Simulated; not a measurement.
# Gaps and forces of random alloy of the diamond Si-C (dilute carbon) line, x = 0.1094 (64 atoms) up the ladder of functionals, part 3 of 3

What does exact exchange change in random alloy of the diamond Si-C (dilute carbon) line, x = 0.1094 (64 atoms)?

Kohn-Sham DFT, PBE, PAW (set soft_2), plane waves.

The cell: 57 Si and 7 C. The host structure and its lattice constant were typed by rule, without a check against the phase diagram. Sampling is at Γ alone, for a cell whose shortest periodic width is 11 Å.

So far. Step 7 (Functional PBE0): Forces differ from the reference by 83 meV/Å r.m.s., 7.6 % of their size; the pressure by -2.0 GPa and the gap by +1.3 eV. It took 2 min and 24 cycles; the reference's time can't be set against it, since the two runs asked for unlike analyses. Step 8 (Functional PBEsol): Forces differ from the reference by 21 meV/Å r.m.s., 1.9 % of their size; the pressure by -2.1 GPa and the gap by -0.074 eV.

In doubt: the hybrid run may have settled on a false gap or state (steps 3, 7), so the values of those runs are not to be relied on.

## Step 9: Functional B3LYP

B3LYP mixes in a fifth of exact exchange at all ranges, with LYP correlation.

This step: Kohn-Sham DFT, B3LYP, PAW (set soft_2), plane waves.

File input.yaml:

```yaml
crystal:
  lattice:
    - [10.52022, 0.0, 0.0]
    - [0.0, 10.52022, 0.0]
    - [0.0, 0.0, 10.52022]
  atoms:
    [... the 64 atom lines of step 2 ...]
kpoints:
  mp_grid: { grid: [1, 1, 1] }
hamiltonian:
  xc: b3lyp
scf:
  occupations: { method: gaussian, width: 0.05 }
output:
  forces: true
  stress: true
  populations: true
  dos:
    method: { smearing: { sigma: 0.08 } }
    de: 0.1
    projected: { site_lists: { C: [C], Si: [Si] } }
  eigenvalues: true
```

On the command line:

```console
dft run input.yaml --threads 4 --pin off --max-ram 8192MiB --backend cpu --events-out ev --progress --plain --runs-dir out
```

Numbers of over 12 decimals in the logs are rounded to 6 here.

Log:

```text
[...]
Crystal: 64 atoms, lattice volume = 1164.326 Å³
Basis set: ecut = 420 eV, 22887 PW (Γ), exchange–correlation on 144×144×144 points (8 copies of the dense FFT grid, shifted against one another)
Bands: 192, of which v1, the nominal top of the filled ones, is band 128 counted from 1 (127 counted from 0)
Symmetry: 1 space group operations
[...]
k-points: 1
[...]
SCF iter   1: F=—  HF=-38159.303934 eV  |F-HF|=—  |Δ(HF+E_count)|=         —  Δρ=1.09e-2  dr2=2.04e0  ethr=1.77e-3  ⟨swp⟩=14.0  Hψ=1171  notcnv=0
[...]
SCF iter   6: F=—  HF=-38158.576775 eV  |F-HF|=—  |Δ(HF+E_count)|=   4.61e-5  Δρ=5.27e-5  dr2=5.33e-5  ethr=1.30e-7  ⟨swp⟩=3.0  Hψ=363  notcnv=0
SCF iter   7: F=-38158.576769 eV  HF=-38158.576768 eV  |F-HF|=6.30e-7  |Δ(HF+E_count)|=   6.63e-6  Δρ=1.55e-5  dr2=2.99e-6  ethr=2.08e-8  ⟨swp⟩=3.0  Hψ=382  notcnv=0
SCF 1 stopped early in 7 iterations: F = -38158.576769 eV  dr2 = 2.99e-6
[...]
Frozen-core exchange: fock
SCF iter   1: F=—  HF=-38207.263166 eV  |F-HF|=—  |Δ(HF+E_count)|=         —  Δρ=3.41e-3  dr2=9.95e-2  ethr=1.17e-8  ⟨swp⟩=18.0  Hψ=1577  notcnv=0
[...]
SCF iter   8: F=—  HF=-38207.325651 eV  |F-HF|=—  |Δ(HF+E_count)|=   4.52e-5  Δρ=4.03e-5  dr2=6.16e-5  ethr=1.17e-8  ⟨swp⟩=4.0  Hψ=453  notcnv=0
SCF iter   9: F=-38207.325834 eV  HF=-38207.325861 eV  |F-HF|=2.66e-5  |Δ(HF+E_count)|=   2.10e-4  Δρ=4.51e-5  dr2=4.05e-5  ethr=6.56e-9  ⟨swp⟩=5.0  Hψ=576  notcnv=0
SCF 2 stopped early in 9 iterations: F = -38207.325834 eV  dr2 = 4.05e-5
[...]
hybrid outer 1: dexx = +1.155e-1 eV, tail = 9.29e-5 eV
[...]
Frozen-core exchange: fock
SCF iter   1: F=—  HF=-38207.325117 eV  |F-HF|=—  |Δ(HF+E_count)|=         —  Δρ=1.45e-5  dr2=4.04e-6  ethr=1.81e-7  ⟨swp⟩=7.0  Hψ=501  notcnv=0
[...]
SCF iter   7: F=—  HF=-38207.325121 eV  |F-HF|=—  |Δ(HF+E_count)|=   2.79e-8  Δρ=9.20e-7  dr2=3.68e-8  ethr=2.53e-11  ⟨swp⟩=7.0  Hψ=489  notcnv=0  defer=3
SCF iter   8: F=-38207.325121 eV  HF=-38207.325121 eV  |F-HF|=4.43e-9  |Δ(HF+E_count)|=   4.87e-9  Δρ=4.78e-7  dr2=6.33e-9  ethr=1.34e-11  ⟨swp⟩=8.0  Hψ=393  notcnv=0  defer=3
SCF 3 converged in 8 iterations: F = -38207.325121 eV  dr2 = 6.33e-9
[...]
Free energy (F): -38207.325121 eV
Frozen-core exchange: fock
[...]
Internal energy: -38207.325121 eV  (E = F + TS)
E sigma→0 (E₀):  -38207.325121 eV
Fermi energy:    6.919253 eV
[...]
Σ components = -38207.325121   (vs F -38207.325121, Δ=7.28e-12)
--- Forces (eV/Å), atoms counted from 1 ---
  atom   1  Si     1.17239082     2.47870229     1.85318727
  atom   2  C      0.18377097    -0.16588463     0.38227673
  atom   3  Si     1.36025038    -1.22301688    -2.82609836
  atom   4  Si     0.17777584    -0.41120505     0.63443238
[...]
atom  64  Si    -0.09558920    -0.10936927     0.01163182
  max |Σ_I F_I| component: 3.61e-5 eV/Å
--- Stress (GPa, compression-positive) ---
        5.508956       0.447502       0.079224
        0.447502       5.398527       0.001860
        0.079224       0.001860       5.401645
  P = ⅓ Tr σ = 5.4364 GPa (54.364 kbar)
--- Band table (eV) ---
[...]
--- Löwdin populations: 64 sites ---
  site symbol       q [e]
     0     Si      3.7409
     1      C      4.5226
     2     Si      3.7453
[...]
63     Si      3.9550
  spilling = 0.011006 (of n_electrons = 256.000000)
```

Elapsed: 1.7 min, on 4 threads of Intel Xeon at 2.80GHz (Skylake/Cascade Lake), shared host; peak memory 2.3 GiB.

Forces differ from the reference by 53 meV/Å r.m.s., 4.9 % of their size; the pressure by +0.63 GPa and the gap by +1.2 eV. It took 1.7 min and 24 cycles; the reference's time can't be set against it, since the two runs asked for unlike analyses.

## Step 10: Other settings

Changed here: crystal.symmetry.detect = false, scf.occupations.method = "tetrahedron" and scf.occupations.width removed.

This step: Kohn-Sham DFT, PBE, PAW (set soft_2), plane waves.

File input.yaml:

```yaml
crystal:
  lattice:
    - [10.52022, 0.0, 0.0]
    - [0.0, 10.52022, 0.0]
    - [0.0, 0.0, 10.52022]
  atoms:
    [... the 64 atom lines of step 2 ...]
  symmetry: { detect: false }
kpoints:
  mp_grid: { grid: [1, 1, 1] }
hamiltonian:
  xc: pbe
scf:
  occupations: { method: tetrahedron }
output:
  forces: true
  stress: true
  populations: true
  dos:
    method: { smearing: { sigma: 0.15 } }
    de: 0.1
    projected: { site_lists: { C: [C], Si: [Si] } }
  eigenvalues: true
```

Log:

```text
Warning: scf.occupations.method: one k-point leaves the tetrahedra no width, so the bands are filled by fermi_dirac at 0.0002 eV. In a gap the Fermi level, from which typed energy windows count, stands in the middle, and a product that sums over its own mesh keeps the tetrahedra and counts from the valence top. [...]
[...]
Crystal: 64 atoms, lattice volume = 1164.326 Å³
Basis set: ecut = 420 eV, 22887 PW (Γ), exchange–correlation on 144×144×144 points (8 copies of the dense FFT grid, shifted against one another)
Bands: 192, of which v1, the nominal top of the filled ones, is band 128 counted from 1 (127 counted from 0)
Symmetry: 1 space group operations
k-points: 1
[...]
SCF iter   1: F=—  HF=-37964.889147 eV  |F-HF|=—  |Δ(HF+E_count)|=         —  Δρ=3.92e-3  dr2=3.32e-1  ethr=1.77e-3  ⟨swp⟩=6.0  Hψ=884  notcnv=0  defer=48
[...]
SCF iter   6: F=—  HF=-37964.813113 eV  |F-HF|=—  |Δ(HF+E_count)|=   1.34e-3  Δρ=5.36e-6  dr2=3.15e-7  ethr=3.77e-9  ⟨swp⟩=3.0  Hψ=330  notcnv=0  defer=59
SCF iter   7: F=-37964.813114 eV  HF=-37964.813114 eV  |F-HF|=1.99e-8  |Δ(HF+E_count)|=   6.63e-7  Δρ=1.08e-6  dr2=2.02e-8  ethr=3.91e-11  ⟨swp⟩=18.0  Hψ=1465  notcnv=0
SCF 1 converged in 7 iterations: F = -37964.813114 eV  dr2 = 2.02e-8
[...]
SCF converged after 7 iterations
Free energy (F): -37964.813114 eV
[...]
Internal energy: -37964.813114 eV  (E = F + TS)
E sigma→0 (E₀):  -37964.813114 eV
Fermi energy:    6.709733 eV
[...]
Σ components = -37964.813114   (vs F -37964.813114, Δ=0.00e0)
--- Forces (eV/Å), atoms counted from 1 ---
  atom   1  Si     1.14373284     2.39651586     1.77942175
  atom   2  C      0.19268147    -0.13054193     0.28467688
  atom   3  Si     1.31863063    -1.25241719    -2.68490409
  atom   4  Si     0.12350264    -0.33766286     0.62130075
[...]
atom  64  Si    -0.11343985    -0.04006070     0.02864350
  max |Σ_I F_I| component: 2.13e-5 eV/Å
--- Stress (GPa, compression-positive) ---
        4.880806       0.430232       0.028936
        0.430232       4.785733       0.042287
        0.028936       0.042287       4.764562
  P = ⅓ Tr σ = 4.8104 GPa (48.104 kbar)
--- Band table (eV) ---
[...]
--- Löwdin populations: 64 sites ---
  site symbol       q [e]
     0     Si      3.7536
     1      C      4.4870
     2     Si      3.7661
[...]
63     Si      3.9642
  spilling = 0.009699 (of n_electrons = 256.000000)
```

Elapsed: 6.7 s, on 4 threads; peak memory 1.1 GiB.

Notices of the run: tetrahedra set aside.

The program set the tetrahedra aside and kept another filling, so they aren't tested. Forces differ from the reference by 0.84 meV/Å r.m.s., 0.077 % of their size.

## Step 11: What each setting buys

Each row is set against the plane-wave reference (Kohn-Sham DFT, PBE, PAW (set soft_2), plane waves; r.m.s. force component 1.09 eV/Å). Times are for 4 threads of Intel Xeon at 2.80GHz (Skylake/Cascade Lake), shared host. The reference's time includes grids, which some other runs skip.

```csv
run,"Δ force, r.m.s. (meV/Å)",share of r.m.s. force (%),Δ pressure (GPa),Δ gap (eV),cycles,time,host memory (GiB)
reference,-,-,-,-,7,7.8 s,1.1
functional HSE06,78.5,7.20,-1.85,0.608,23,95 s,2.3
functional r2SCAN (500 eV),32.3,2.97,-1.33,0.137,10,28 s,2.9
functional LDA,27.4,2.51,-4.15,-0.0545,7,6.3 s,0.98
"functional HSE06, support functions",78.5,7.20,-1.86,0.608,12,7.5 min,6.7
functional PBE0,83.3,7.64,-2.04,1.30,24,2 min,2.3
functional PBEsol,21.0,1.93,-2.15,-0.0738,7,6.4 s,1.1
functional B3LYP,53.1,4.87,0.627,1.25,24,1.7 min,2.3
"crystal.symmetry.detect = false, scf.occupations.method = "tetrahedron" and scf.occupations.width removed",0.84,0.077,8.0e-4,-6.0e-4,7,6.7 s,1.1
```

## Step 12: The reference in detail

The comparisons rest on this run, so its electronic structure is set out here.

Length of the force by element:

```csv
element,coordination,atoms,mean length of the force (eV/Å),spread,least,most
C,all,7,0.248,0.0982,0.140,0.428
Si,all,57,1.54,1.27,0.124,3.72
```

Löwdin charges by element (they lack the spilled electrons, 0.039 e an atom on average):

```csv
element,coordination,atoms,mean charge (e),spread,least,most
C,all,7,-0.513,0.120,-0.646,-0.350
Si,all,57,0.107,0.116,0.007,0.433
```

Density of states as counts of states in windows of 1 eV (from the Fermi level), total and the larger projections:

```csv
from (eV),to (eV),total,Si p,Si s,C p
-14,-13,0.0,0.0,0.0,0.0
-13,-12,2.0,0.0,1.8,0.0
-12,-11,12.0,3.3,7.6,0.1
-11,-10,31.9,8.8,18.9,0.4
-10,-9,0.1,0.0,0.1,0.0
-9,-8,25.8,9.6,12.2,0.5
-8,-7,18.2,9.3,8.0,0.6
-7,-6,5.4,2.7,1.9,0.1
-6,-5,18.6,10.2,7.2,0.7
-5,-4,35.6,31.9,1.9,1.2
-4,-3,32.9,23.2,4.6,4.5
-3,-2,21.8,18.2,0.1,3.2
-2,-1,45.7,36.0,0.0,9.0
-1,0,6.1,4.5,0.1,1.2
0,1,19.9,10.2,4.7,1.1
1,2,14.0,6.6,4.8,0.7
2,3,33.3,18.3,5.5,3.2
3,4,35.3,15.9,3.9,5.0
```

The curve was stored every 0.10 eV, coarse against its broadening of 0.08 eV, so these counts are rough.

The levels nearest the highest filled one (over half full), pooled over k-points and spins:

```csv
level less the highest filled one (eV),occupation
-1.19,2
-1.17,2
-1.15,2
-0.076,2
-0.0597,2
0,1.99
0.190,0.007
0.416,0
0.477,0
0.545,0
0.629,0
0.802,0
```

Electrostatic potential energy in the ac plane at fractional y = 0.121, with atoms of C and Si within 0.2 Å of it. With pseudopotentials it is smooth inside the atoms' cores, unlike the true potential.

Ten even steps from '0' (-51 eV) to '9' (11 eV), each cell a mean:
```
999999999988889999999999988899
999999999742478999999998743478
999999998510048999999998500058
999999998510158999999998510158
999999999865689999999999865689
999999999998999999999999998999
998888999999999998778899999999
985235899999999985324799999999
972002799999999973001689999999
973003799999999984102799999999
987667899999999987667899999999
999999999999999999999999999999
999999999888899999999999988889
999999998743478999999998743478
999999998400058999999998500048
999999998510158999999998610158
999999999865689999999999865689
999999999998999999999999998999
999999999999999998888999999999
998668999999999985225899999999
984005999999999972001699999999
995115999999999973103799999999
998779999999999987667899999999
999999999999999999999999999999
```
Columns run along a (10.5 Å; values clipped at the 3rd and 97th percentile), rows up along c (10.5 Å). Atoms in or near the plane, at fractional coordinates: C at (0.12, 0.12), Si at (0.37, 0.37), Si at (0.12, 0.63), Si at (0.38, 0.87), Si at (0.63, 0.13), Si at (0.88, 0.37), Si at (0.63, 0.63), Si at (0.87, 0.87).

Valence density in the ac plane at fractional y = 0.121, with atoms of C and Si within 0.2 Å of it. It is the smooth field of the valence electrons, not physical close to the nuclei.

Ten steps, logarithmic in the rise over the least value, from '0' (0.0 e/Å³) to '9' (1.5 e/Å³), each cell a mean:
```
543322344556666544444455666666
532111245666776543222356766776
532001246654576532112356654576
532112356765666532112356765676
543333456776666543333456776766
555555555666555555555555666655
566666655444444566666665444445
567667654322234567667764322234
566446654211124566446764311124
566556654211134567556654311134
567766654332334567666654333334
556655555444555555555555544555
544444455666666544444455666666
543222356666776532222356666776
532112356654566431001356654566
532112356765565421012356765676
543223456776665432223456776666
544444455665554444445555666555
455666554443334455666655444444
567888653211123566667764322223
579999753100023566446764311123
579998642100124566556654311123
567887543222234567766654332334
555554444444455556655555544455
```
Columns run along a (10.5 Å), rows up along c (10.5 Å). Atoms in or near the plane, at fractional coordinates: C at (0.12, 0.12), Si at (0.37, 0.37), Si at (0.12, 0.63), Si at (0.38, 0.87), Si at (0.63, 0.13), Si at (0.88, 0.37), Si at (0.63, 0.63), Si at (0.87, 0.87).

Mean Löwdin charges: C -0.51, Si +0.11 e (they miss 0.97 % of the electrons, so they add up to more than the cell's charge). Within 0.4 eV of the Fermi level the largest share is Si p (68 % of the projected weight).

## Step 13: Distances and neighbours

Bonds and neighbours are counted at the geometry of the runs.

Density 2.40 g/cm³, 18.19 Å³ an atom.

Pair distribution functions g(r), in bins of 0.2 Å:

```csv
r (Å),total,Si-Si,Si-C,C-C
2.10,0.05,0.06,0.00,0.00
2.30,5.53,5.60,4.93,10.80
2.50,0.00,0.00,0.00,0.00
2.70,0.00,0.00,0.00,0.00
2.90,0.00,0.00,0.00,0.00
3.10,0.00,0.00,0.00,0.00
3.30,0.00,0.00,0.00,0.00
3.50,0.00,0.00,0.00,0.00
3.70,6.28,6.29,6.22,6.80
3.90,0.00,0.00,0.00,0.00
4.10,0.00,0.00,0.00,0.00
4.30,4.18,4.15,4.35,3.98
4.50,0.38,0.41,0.30,0.00
4.70,0.00,0.00,0.00,0.00
4.90,0.00,0.00,0.00,0.00
5.10,0.02,0.01,0.04,0.00
5.30,1.55,1.54,1.72,0.00
5.50,0.00,0.00,0.00,0.00
5.70,2.62,2.61,2.76,1.16
5.90,0.02,0.01,0.07,0.00
6.10,0.00,0.00,0.00,0.00
6.30,0.22,0.22,0.23,0.00
6.50,3.96,3.97,3.92,4.55
6.70,0.25,0.26,0.20,0.41
6.90,2.23,2.21,2.33,1.62
7.10,0.00,0.00,0.00,0.00
7.30,0.08,0.08,0.09,0.00
7.50,1.48,1.49,1.51,1.37
```

The surroundings of Si12, which bears the longest force, nearest first, numbered as they follow in the input and with coordinates relative to it.

```csv
atom,x,y,z,distance (Å),Löwdin charge (e),Fx,Fy,Fz (eV/Å)
Si12,0.00,0.00,0.00,0.00,0.43,0.22,0.37,3.69
C7,1.33,-1.29,1.29,2.26,-0.35,-0.20,-0.04,0.04
Si11,-1.31,-1.31,-1.33,2.28,0.01,-0.05,0.19,0.32
C17,-1.30,1.34,1.32,2.29,-0.65,0.02,0.00,-0.19
Si29,1.34,1.33,-1.33,2.31,0.03,-0.31,0.24,0.83
C2,0.00,-2.60,2.58,3.67,-0.49,0.19,-0.13,0.28
Si16,2.63,0.02,-2.59,3.69,0.04,0.47,-0.09,-0.81
Si62,-2.59,2.64,-0.01,3.70,0.41,-0.35,-3.58,0.38
```

## Step 14: What came out

* free energy per atom: -593.2002 eV/atom
* density: 2.403 g/cm³
* pressure: 4.81 GPa
* r.m.s. force component: 1.09 eV/Å
* gap (highest filled to lowest empty level): 0.1896 eV
* wall time of the 9 DFT runs: 14 min

In words: In order of size, the gap is 0.190 eV (PBE), 0.327 eV (r2SCAN), 0.797 eV (HSE06), 1.44 eV (B3LYP) and 1.49 eV (PBE0). Not ranked, for another mesh or no clear gap: functional LDA and functional PBEsol. Among the changes of functional, dispersion, potentials or spin set against this reference that can be judged, functional B3LYP moves the forces most, by 53 meV/Å r.m.s. (4.9 %). Left aside here: functional HSE06 (79 meV/Å), functional HSE06, support functions (79 meV/Å) and functional PBE0 (83 meV/Å).

Between filled and empty levels lie 0.190 eV at Γ alone; the mesh holds the band edges only if they fold onto it, so the gap at this level can be narrower or closed, while semilocal functionals tend to narrow gaps against experiment.

Caveats: The geometry was built by rule, was displaced at random and isn't relaxed at this level: its force components are 1.1 eV/Å r.m.s. The pressure of 4.8 GPa belongs to a cell and atoms that aren't relaxed at this level.

[Logs are printed without paths, hosts, clocks, repeated set-up lines and the standing remarks that a program may print on its own settings, such as how far it seeks lower states.]

[Hosts, paths, dates, database ids (printed as entryN), source tags and the programs' standing remarks are cut or masked in the printed files.]
